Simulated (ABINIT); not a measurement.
Computed results, one entry a study.

### GeH2 (P-3m1): zone-centre phonons

Symmetry: P-3m1, No. 164, trigonal system. The conventional cell has a = 3.248 Å, b = 3.248 Å, c = 2.815 Å, α = 90.00°, β = 90.00°, γ = 120.00°. Nearest to Ge lie 6 H at 1.97 Å. Nearest to H lie 3 Ge at 1.97 Å. Farther neighbours are not listed.

```xyz
3
Lattice="3.2480 0.0000 0.0000 -1.6240 2.8129 0.0000 0.0000 0.0000 2.8154" Properties=species:S:1:pos:R:3 pbc="T T T"
Ge    0.0000    0.0000    0.0000
H     0.0000    1.8753    0.6135
H     1.6240    0.9376    2.2019
```

| Item | Value |
| --- | --- |
| method | DFT LDA, scalar-relativistic, plane waves, HGH norm-conserving pseudopotentials |
| program | ABINIT 10.8.3 |
| settings of one run | cutoff 35 Ha, 9×9×8 k-mesh, nonlocal form Legendre, methfessel-paxton occupations, smearing width 0.01 Ha, q point (0, 0, 0), tolvrs 1.00e-10 |
| notes | The structure was built from a prototype and need not be the compound’s stable phase. The program’s warnings: Pseudopotential file pspxc: 1, not equal TO input ixc: 7 
. These are harmonic frequencies at zero temperature: anharmonic shifts and linewidths and thermal expansion are left out. The HGH files keep few electrons and have no core correction, which is cheap but rough for Ge. In a metal the frequencies hang on the k mesh and the smearing, most of all near Kohn anomalies. |
| space group after relaxation | P-3m1 |
| volume per atom | 8.57 Å³ |
| highest optical zone-centre mode (no LO-TO term) | 871.4 cm⁻¹ |
| lowest optical zone-centre mode | -533.8 cm⁻¹ |
| imaginary optical modes at the zone centre (no q mesh in this session) | yes |

At the LDA level the optical modes of GeH2 (P-3m1) at the zone centre run from 534i to 871 cm⁻¹, so the structure is a saddle point, with 2 modes beyond 10i cm⁻¹ there. The base run prints -0.71 GPa, mostly the error of a finite basis; the relaxation, with a smoothed and higher cutoff, had brought the cell to rest.

Measured cost of this study's runs, whether or not they are used above (ABINIT, LDA, GeH2, 3 atoms), on shared hosts:

| run | k-mesh | cutoff | hardware | wall time |
| --- | --- | --- | --- | --- |
| single point | 6×6×4 | 35 Ha | 4 MPI ranks of Arm Neoverse V1 | 4.7 s |
| relax cell and atoms | 6×6×4 | 35 Ha | 4 MPI ranks of Arm Neoverse V1 | 1.8 min |
| relax cell and atoms | 6×6×6 | 35 Ha | 4 MPI ranks of Arm Neoverse V1 | 35 s |
| relax cell and atoms | 9×9×8 | 43 Ha | 4 MPI ranks of Arm Neoverse V1 | 2.6 min |
| single point | 9×9×8 | 35 Ha | 4 MPI ranks of Arm Neoverse V1 | 8.9 s |
| zone-centre linear response | 9×9×8 | 35 Ha | 4 MPI ranks of Arm Neoverse V1 | 47 s |
| zone-centre analysis | 9×9×8 | 35 Ha | 1 thread of Arm Neoverse V1 | 0.52 s |

Each time is that of one step. Some steps read the files of earlier runs, which need not all be listed here.

[Host names and launcher messages were left out of these logs when they were recorded.]

[Logs are printed without paths, hosts, clocks, repeated set-up lines and the standing remarks that a program may print on its own settings, such as how far it seeks lower states.]

[Hosts, paths, dates, database ids (printed as entryN), source tags and the programs' standing remarks are cut or masked in the printed files.]
